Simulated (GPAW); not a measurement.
Records of electronic-structure calculations.

**Quasiparticle gap of Te2Pd (1T monolayer) in GPAW**

The cell holds 3 atoms: 1 Pd and 2 Te. Its edges and angles: a = 4.029 Å, b = 4.029 Å, c = 14.400 Å, α = 90.0°, β = 90.0°, γ = 120.0°. Vacuum lies along c.

```xyz
3
Lattice="4.0291 0.0000 0.0000 -2.0145 3.4893 0.0000 0.0000 0.0000 14.4000" Properties=species:S:1:pos:R:3
Pd    0.0000    0.0000    7.2000
Te    0.0000    2.3262    8.5708
Te    2.0145    1.1631    5.8292
```

- method: DFT, PBE, plane waves, PAW (and 1 further level or step)
- program: GPAW 26.7.0
- settings of one run: cutoff 550 eV, GPAW PAW setups 1.2.1 data release, 6×6×1 k-mesh
- notes: Values taken over the cell’s volume include its vacuum. The start is a generated structure, not a measured one. Limits: no spin polarisation; no spin-orbit coupling. Only 2 of the mesh’s irreducible points were corrected, so a valley elsewhere could overtake. Bands and cutoff are finite, so the gap is not at the basis limit. The miss can reach some tenths of an eV and take either sign; the mesh is an error of its own. The runs have no spin polarisation. For a closed low-spin shell that is the natural state; where a d or f shell is open it is a constraint, and the gap is then not the crystal’s own.
- PBE gap: 0.26 eV, indirect
- G0W0 gap on the mesh: 1.01 eV
- G0W0 gap over the zone (rigid shift): 0.77 eV
- GW settings: 6×6×1 mesh, 152 bands, screening to 48 eV, full frequency, Hilbert transform
- known limits: not at the basis limit; no spin polarisation; d states lean on the start; no spin-orbit coupling

G0W0 moves the gap on the mesh from 0.50 eV to 1.01 eV (+0.51 eV), with Z of 0.67 and 0.65 at the edges. The mesh misses the band edges by 0.24 eV in all; a rigid shift gives 0.77 eV for the zone.

Measured cost of this study's runs, whether or not they are used above (GPAW, PBE, Te2Pd, 3 atoms), on shared hosts:

| run | k-mesh | cutoff | bands | screening cutoff | frequencies | hardware | wall time |
| --- | --- | --- | --- | --- | --- | --- | --- |
| relaxation | 6×6×1 | 550 eV | – | – | – | 8 MPI ranks of Arm Neoverse V2 | 42 s |
| SCF | 9×9×1 | 450 eV | – | – | – | 8 MPI ranks of Arm Neoverse V2 | 6.9 s |
| bands | – | 450 eV | – | – | – | 8 MPI ranks of Arm Neoverse V2 | 9.7 s |
| states at fixed density | 6×6×1 | 450 eV | 338 | – | – | 7 MPI ranks of Arm Neoverse V2 | 96 s |
| G0W0 | 6×6×1 | 450 eV | 152 | 48 eV | full frequency | 8 MPI ranks of Arm Neoverse V2 | 39 s |

Each time is that of one step. Some steps read the files of earlier runs, which need not all be listed here.

[Paths, hosts, dates, memory and timing lines, banners, echoed tables and standing remarks are left out of the program output.]

[Logs are printed without paths, hosts, clocks, repeated set-up lines and the standing remarks that a program may print on its own settings, such as how far it seeks lower states.]

[Runs of the session that timed out or met a known fault of the program may be left out.]

[Hosts, paths, dates, database ids (printed as entryN), source tags and the programs' standing remarks are cut or masked in the printed files.]
